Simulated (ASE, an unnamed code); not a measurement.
## A ladder of settings on random fluorite-type alloy of CaF2 and CdF2 (96 atoms)

One fixed geometry of random fluorite-type alloy of CaF2 and CdF2 (96 atoms) is solved on a ladder of settings. A setting counts as converged where the r.m.s. difference of forces stays under 1 % of the r.m.s. force.

Program: the unnamed code. Level of theory: Kohn-Sham DFT, PBE, PAW (set soft_2), plane waves. Results are calculated unless marked as measured.

Report form: the programs' logs are mostly left out.

## 1. Starting point

The cell holds 96 atoms: 20 Ca, 64 F and 12 Cd. Cell: a = 10.871 Å, b = 10.871 Å, c = 10.871 Å, α = 90.0°, β = 90.0°, γ = 90.0°. It derives from CaF2 (fluorite-type) and CdF2, repeated 2×2×2. Fluorite-type CaF2, 2 x 2 x 2 conventional cells, 12 of 32 Ca sites given to Cd at random (x = 0.375), lattice by Vegard's rule (a = 5.436 Å); every coordinate displaced by a Gaussian of 0.09 Å.

What the set-up can't give: The host structure and its lattice constant were typed by rule, without a check against the phase diagram. Only the Γ point is sampled in the main run, in a cell whose shortest periodic width is 11 Å.

## 2. Plane-wave single point

This run is the reference for what follows, at a cutoff of 420 eV.

input.yaml reads:

```yaml
crystal:
  lattice:
    - [10.8712, 0.0, 0.0]
    - [0.0, 10.8712, 0.0]
    - [0.0, 0.0, 10.8712]
  atoms:
    - { symbol: Ca, position: [0.99782, 0.99577, 0.99434] }
    - { symbol: F, position: [0.12147, 0.12205, 0.12148] }
    - { symbol: F, position: [0.36889, 0.37627, 0.37205] }
    - { symbol: Ca, position: [0.99104, 0.24033, 0.23876] }
    - { symbol: F, position: [0.14021, 0.37775, 0.38029] }
    - { symbol: F, position: [0.36473, 0.1243, 0.14673] }
    - { symbol: Ca, position: [0.25046, 0.0027, 0.24394] }
    - { symbol: F, position: [0.39043, 0.12811, 0.36245] }
    - { symbol: F, position: [0.12031, 0.3862, 0.12992] }
    - { symbol: Ca, position: [0.256, 0.24725, 0.9874] }
    - { symbol: F, position: [0.36766, 0.36027, 0.12772] }
    - { symbol: F, position: [0.11481, 0.11488, 0.37952] }
    - { symbol: Ca, position: [0.00578, 0.01057, 0.50083] }
    - { symbol: F, position: [0.13187, 0.12791, 0.62749] }
    - { symbol: F, position: [0.36183, 0.36519, 0.8816] }
    - { symbol: Cd, position: [0.00689, 0.24081, 0.76361] }
    - { symbol: F, position: [0.11574, 0.36648, 0.87479] }
    - { symbol: F, position: [0.37136, 0.11474, 0.62486] }
    - { symbol: Ca, position: [0.2495, 0.01205, 0.75576] }
    - { symbol: F, position: [0.37976, 0.11986, 0.87972] }
    - { symbol: F, position: [0.13229, 0.37534, 0.62427] }
    - { symbol: Ca, position: [0.24367, 0.25466, 0.50403] }
    - { symbol: F, position: [0.3679, 0.37834, 0.62572] }
    - { symbol: F, position: [0.12786, 0.11571, 0.88744] }
    - { symbol: Ca, position: [0.99983, 0.50107, 0.99978] }
    - { symbol: F, position: [0.13428, 0.62656, 0.12432] }
    - { symbol: F, position: [0.36599, 0.87568, 0.38025] }
    - { symbol: Ca, position: [0.00973, 0.74149, 0.26111] }
    - { symbol: F, position: [0.12276, 0.87317, 0.35767] }
    - { symbol: F, position: [0.36546, 0.61165, 0.12314] }
    - { symbol: Cd, position: [0.24469, 0.50501, 0.24593] }
    - { symbol: F, position: [0.36752, 0.62879, 0.3772] }
    - { symbol: F, position: [0.12423, 0.88933, 0.11377] }
    - { symbol: Cd, position: [0.25771, 0.75698, 0.99985] }
    - { symbol: F, position: [0.36844, 0.86655, 0.1147] }
    - { symbol: F, position: [0.11486, 0.64794, 0.36895] }
    - { symbol: Cd, position: [0.00284, 0.49253, 0.49125] }
    - { symbol: F, position: [0.13208, 0.62357, 0.61964] }
    - { symbol: F, position: [0.37563, 0.85952, 0.88017] }
    - { symbol: Cd, position: [0.99787, 0.74322, 0.75956] }
    - { symbol: F, position: [0.13081, 0.87737, 0.86092] }
    - { symbol: F, position: [0.38581, 0.6372, 0.61781] }
    - { symbol: Ca, position: [0.24977, 0.50075, 0.74196] }
    - { symbol: F, position: [0.37553, 0.63612, 0.87018] }
    - { symbol: F, position: [0.13792, 0.88338, 0.62395] }
    - { symbol: Ca, position: [0.25377, 0.75573, 0.49461] }
    - { symbol: F, position: [0.37229, 0.88186, 0.63623] }
    - { symbol: F, position: [0.11468, 0.61304, 0.87494] }
    - { symbol: Cd, position: [0.49671, 0.00659, 0.99868] }
    - { symbol: F, position: [0.62037, 0.12589, 0.12759] }
    - { symbol: F, position: [0.87141, 0.39787, 0.36869] }
    - { symbol: Ca, position: [0.49964, 0.24058, 0.25279] }
    - { symbol: F, position: [0.62089, 0.36884, 0.37544] }
    - { symbol: F, position: [0.87636, 0.12553, 0.13096] }
    - { symbol: Ca, position: [0.74388, 0.99808, 0.24211] }
    - { symbol: F, position: [0.86025, 0.12215, 0.37715] }
    - { symbol: F, position: [0.63179, 0.37304, 0.12572] }
    - { symbol: Ca, position: [0.74971, 0.23654, 0.99846] }
    - { symbol: F, position: [0.87485, 0.36178, 0.11666] }
    - { symbol: F, position: [0.61237, 0.12313, 0.36813] }
    - { symbol: Cd, position: [0.49617, 0.99811, 0.5035] }
    - { symbol: F, position: [0.61599, 0.1034, 0.63738] }
    - { symbol: F, position: [0.87811, 0.36117, 0.89013] }
    - { symbol: Ca, position: [0.50774, 0.23955, 0.73415] }
    - { symbol: F, position: [0.6376, 0.3672, 0.87617] }
    - { symbol: F, position: [0.87735, 0.12511, 0.62401] }
    - { symbol: Cd, position: [0.74701, 0.9973, 0.74834] }
    - { symbol: F, position: [0.87415, 0.13201, 0.87109] }
    - { symbol: F, position: [0.61043, 0.36493, 0.63056] }
    - { symbol: Ca, position: [0.74847, 0.26023, 0.48448] }
    - { symbol: F, position: [0.88715, 0.35927, 0.62495] }
    - { symbol: F, position: [0.62557, 0.12224, 0.86556] }
    - { symbol: Cd, position: [0.50323, 0.50059, 0.99205] }
    - { symbol: F, position: [0.62596, 0.60876, 0.14385] }
    - { symbol: F, position: [0.8659, 0.86136, 0.37675] }
    - { symbol: Ca, position: [0.50158, 0.74964, 0.24238] }
    - { symbol: F, position: [0.64163, 0.88362, 0.38456] }
    - { symbol: F, position: [0.86691, 0.62232, 0.13265] }
    [... 12 atom lines left out ...]
    - { symbol: Ca, position: [0.75945, 0.50499, 0.75305] }
    - { symbol: F, position: [0.86933, 0.62683, 0.88033] }
    - { symbol: F, position: [0.62566, 0.88558, 0.61248] }
    - { symbol: Ca, position: [0.75456, 0.75079, 0.49062] }
    - { symbol: F, position: [0.87037, 0.87526, 0.62239] }
    - { symbol: F, position: [0.62961, 0.61925, 0.87473] }
kpoints:
  mp_grid: { grid: [1, 1, 1] }
hamiltonian:
  xc: pbe
scf:
  occupations: { method: fixed }
output:
  forces: true
  stress: true
  populations: true
  dos:
    method: { smearing: { sigma: 0.15 } }
    de: 0.1
    projected: { site_lists: { Ca: [Ca], Cd: [Cd], F: [F] } }
  eigenvalues: true
  write_density: true
  write_potential: true
  volumetric_format: npy
```

Started as:

```console
> dft run input.yaml --threads 8 --pin off --max-ram 15872MiB --backend cpu --events-out ev --progress --plain --runs-dir out
```

Elapsed: 15 s, on 8 threads of Arm Neoverse V2, shared host; peak memory 2.1 GiB.

The run gave:

| Quantity | Value |
| --- | --- |
| free energy | -187253.7583 eV |
| free energy per atom | -1950.5600 eV/atom |
| SCF cycles | 9 |
| pressure | 6.18 GPa |
| r.m.s. force component | 0.8004 eV/Å |
| longest force | 4.131 eV/Å |
| Fermi energy | 5.085 eV |
| gap (highest filled to lowest empty level) | 3.805 eV |
| spilling of the projection | 0.006604 |

The r.m.s. force component of 0.80 eV/Å and the pressure of 6.2 GPa set the scale for the differences below.

## 3. Own harder PAW set (1050 eV)

The potentials are swapped, which tests an error that a higher cutoff doesn't remove. Both sets freeze the same number of core electrons. Besides, the cutoff goes from 420 to 1050 eV.

This step: Kohn-Sham DFT, PBE, PAW (dft set), plane waves (unnamed code).

input.yaml, the sections that differ from step 2:

```yaml
hamiltonian:
  xc: pbe
  pseudopotentials: { kind: paw, source: dft }
output:
  forces: true
  stress: true
  populations: intrinsic
  dos:
    method: { smearing: { sigma: 0.08 } }
    de: 0.1
    projected: { site_lists: { Ca: [Ca], Cd: [Cd], F: [F] } }
  eigenvalues: true
# crystal, kpoints, scf: as in step 2
```

Wall time 54 s (8 threads); peak memory 6.7 GiB.

Keys that differ from the reference: hamiltonian.pseudopotentials.kind = "paw" and hamiltonian.pseudopotentials.source = "dft".

Forces differ from the reference by 2.1 meV/Å r.m.s., 0.26 % of their size. It took 54 s and 13 cycles; the reference's time can't be set against it, since the two runs asked for unlike analyses.

## 4. Cutoff 500 eV

The basis is enlarged, to see how much basis error the reference still holds. It goes from 420 to 500 eV.

This step: Kohn-Sham DFT, PBE, PAW (set soft_2), plane waves (unnamed code).

input.yaml, the sections that differ from step 3:

```yaml
hamiltonian:
  xc: pbe
output:
  forces: true
  stress: true
  populations: true
  dos:
    method: { smearing: { sigma: 0.08 } }
    de: 0.1
    projected: { site_lists: { Ca: [Ca], Cd: [Cd], F: [F] } }
  eigenvalues: true
basis:
  ecutwfc: "500 eV"
# crystal, kpoints, scf: as in step 3
```

Wall time 17 s (8 threads); peak memory 2.5 GiB.

Forces differ from the reference by 0.44 meV/Å r.m.s., 0.055 % of their size, well within a tolerance of 1 %; the energy by -2.9 meV/atom.

## 5. Accuracy low

The program's preset is set to low. The cutoff stays at 420 eV, so this doesn't test the plane-wave basis.

input.yaml, as its differences from that of step 4:

```diff
@@ -18,3 +18,3 @@
   dos:
-    method: { smearing: { sigma: 0.08 } }
+    method: { smearing: { sigma: 0.1 } }
     de: 0.1
@@ -22,3 +22,2 @@
   eigenvalues: true
-basis:
-  ecutwfc: "500 eV"
+accuracy: low
```

Run time: 14 s. Hardware: 8 threads; peak memory 2.1 GiB; 1.8 min of CPU time.

Forces differ from the reference by 0 meV/Å r.m.s., 1.0e-4 % of their size. The change had no effect here: energy, forces and cycles are those of the reference.

## 6. K-mesh 2×2×2

A denser mesh tests the sampling of the Brillouin zone.

input.yaml, the sections that differ from step 5:

```yaml
kpoints:
  mp_grid: { grid: [2, 2, 2] }
output:
  forces: true
  stress: true
  populations: true
  dos:
    method: { smearing: { sigma: 0.08 } }
    de: 0.1
    projected: { site_lists: { Ca: [Ca], Cd: [Cd], F: [F] } }
  eigenvalues: true
# crystal, hamiltonian, scf: as in step 5
# accuracy: removed
```

Run time: 2.3 min. Hardware: 8 threads; peak memory 11 GiB; 18 min of CPU time.

The program notes that it cut back its work space to fit the memory limit.

Forces differ from the reference by 2.1 meV/Å r.m.s., 0.27 % of their size, well within a tolerance of 1 %; the energy by -1.5 meV/atom, the pressure by -0.035 GPa and the gap by +0.0054 eV. It took 2.3 min and 9 cycles; the reference's time can't be set against it, since the two runs asked for unlike analyses.

## 7. Dispersion D3(BJ)

Semilocal functionals miss long-range dispersion, so a term for it is added. Such a term doesn't depend on the density, so the levels stay.

This step: Kohn-Sham DFT, PBE+D3(BJ), PAW (set soft_2), plane waves (unnamed code).

input.yaml, the sections that differ from step 6:

```yaml
kpoints:
  mp_grid: { grid: [1, 1, 1] }
hamiltonian:
  xc: pbe
  dispersion: d3bj
output:
  forces: true
  stress: true
  populations: true
  dos:
    method: { smearing: { sigma: 0.1 } }
    de: 0.1
    projected: { site_lists: { Ca: [Ca], Cd: [Cd], F: [F] } }
  eigenvalues: true
# crystal, scf: as in step 6
```

Wall time 14 s (8 threads); peak memory 2.1 GiB; 1.7 min of CPU time.

Forces differ from the reference by 2.3 meV/Å r.m.s., 0.28 % of their size; the pressure by -1.9 GPa.

## 8. Functional HSE06

HSE06 mixes in a quarter of exact exchange at short range, which counters self-interaction, at a higher cost.

This step: Kohn-Sham DFT, HSE06, PAW (set soft_2), plane waves (unnamed code).

input.yaml, as its differences from that of step 7:

```diff
@@ -10,4 +10,3 @@
 hamiltonian:
-  xc: pbe
-  dispersion: d3bj
+  xc: hse06
 scf:
```

Elapsed: 4.7 min, on 8 threads; peak memory 5.1 GiB.

The program notes that the exchange threshold is loose for the stress and the SCF threshold is loose for the stress.

Forces differ from the reference by 48 meV/Å r.m.s., 5.9 % of their size; the pressure by -2.5 GPa and the gap by +2.0 eV. It took 4.7 min and 18 cycles; the reference's time can't be set against it, since the two runs asked for unlike analyses.

Numbers from this run:

```
free energy                                      : -187306.4376 eV
free energy per atom                             : -1951.1087 eV/atom
SCF cycles                                       : 18
pressure                                         : 3.639 GPa
r.m.s. force component                           : 0.8032 eV/Å
longest force                                    : 4.178 eV/Å
Fermi energy                                     : 3.559 eV
gap (highest filled to lowest empty level) : 5.849 eV
spilling of the projection                       : 0.00566
```

Length of the force by element:

```tsv
element	coordination	atoms	mean length of the force (eV/Å)	spread	least	most
Ca	all	20	1.50	0.789	0.494	4.18
Cd	all	12	1.34	0.459	0.712	2.14
F	all	64	1.09	0.657	0.166	3.91
```

Löwdin charges by element (they lack the spilled electrons, 0.052 e an atom on average):

```tsv
element	coordination	atoms	mean charge (e)	spread	least	most
Ca	all	20	1.75	0.0024	1.75	1.76
Cd	all	12	1.62	0.0023	1.62	1.62
F	all	64	-0.774	0.0127	-0.794	-0.742
```

Charge against the make-up of the first shell:

```tsv
Ca neighbours of F	atoms	mean charge (e)
0	1	-0.742
1	7	-0.752
2	23	-0.768
3	25	-0.78
4	8	-0.793
```

States in the cell by windows of 1 eV, zero at the Fermi level; the larger projections on atomic orbitals stand beside the total:

```tsv
from (eV)	to (eV)	total	F p	Cd d
-10	-7	0.0	0.0	0.0
-7	-6	34.2	5.6	28.4
-6	-5	81.4	9.6	71.2
-5	-4	12.2	6.4	4.8
-4	-3	57.6	51.2	2.7
-3	-2	123.4	114.5	4.3
-2	-1	119.2	111.9	4.6
-1	0	73.8	69.6	3.3
0	1	2.2	2.1	0.1
1	5	0.0	0.0	0.0
```

With fixed occupations the program's Fermi level is the highest filled level; weight inside the gap is the broadening of levels at its edges.

Between -26 and -10 eV lie 248 more states.

The stored curve holds about 752 of the 888 electrons; the rest, give or take the few that broadening carries across the Fermi level, lie in deeper levels below its range.

The levels nearest the highest filled one (over half full), pooled over k-points and spins:

```tsv
level less the highest filled one (eV)	occupation
-0.312	2
-0.296	2
-0.218	2
-0.157	2
-0.0627	2
0	2
5.85	0
7.16	0
7.27	0
7.62	0
7.91	0
7.99	0
```

## 9. The ladder side by side

Differences are against the plane-wave reference (Kohn-Sham DFT, PBE, PAW (set soft_2), plane waves), whose r.m.s. force component is 0.800 eV/Å. Energies are set beside the reference only for runs with its functional, potentials and electron count. The program adds a Pulay correction for the finite basis to its stress, so pressure follows the cutoff otherwise than in a code without one. Times are for 8 threads of Arm Neoverse V2, shared host. The reference's time includes grids, which some other runs skip.

```tsv
run	Δ force, r.m.s. (meV/Å)	share of r.m.s. force (%)	Δ energy (meV/atom)	Δ pressure (GPa)	Δ gap (eV)	cycles	time	host memory (GiB)
reference	-	-	-	-	-	9	15 s	2.1
own harder PAW set (1050 eV)	2.06	0.258	-	-0.014	-0.0027	13	54 s	6.7
cutoff 500 eV	0.437	0.0546	-2.93	0	5.0e-4	9	17 s	2.5
accuracy low	0	1.0e-4	0	0	0	9	14 s	2.1
k-mesh 2×2×2	2.12	0.266	-1.46	-0.0351	0.0054	9	2.3 min	11
dispersion D3(BJ)	2.26	0.282	-	-1.93	0	9	14 s	2.1
functional HSE06	47.5	5.94	-	-2.54	2.04	18	4.7 min	5.1
```

(Part 1 of 2 ends here.)

[Logs are printed without paths, hosts, clocks, repeated set-up lines and the standing remarks that a program may print on its own settings, such as how far it seeks lower states.]

[Hosts, paths, dates, database ids (printed as entryN), source tags and the programs' standing remarks are cut or masked in the printed files.]
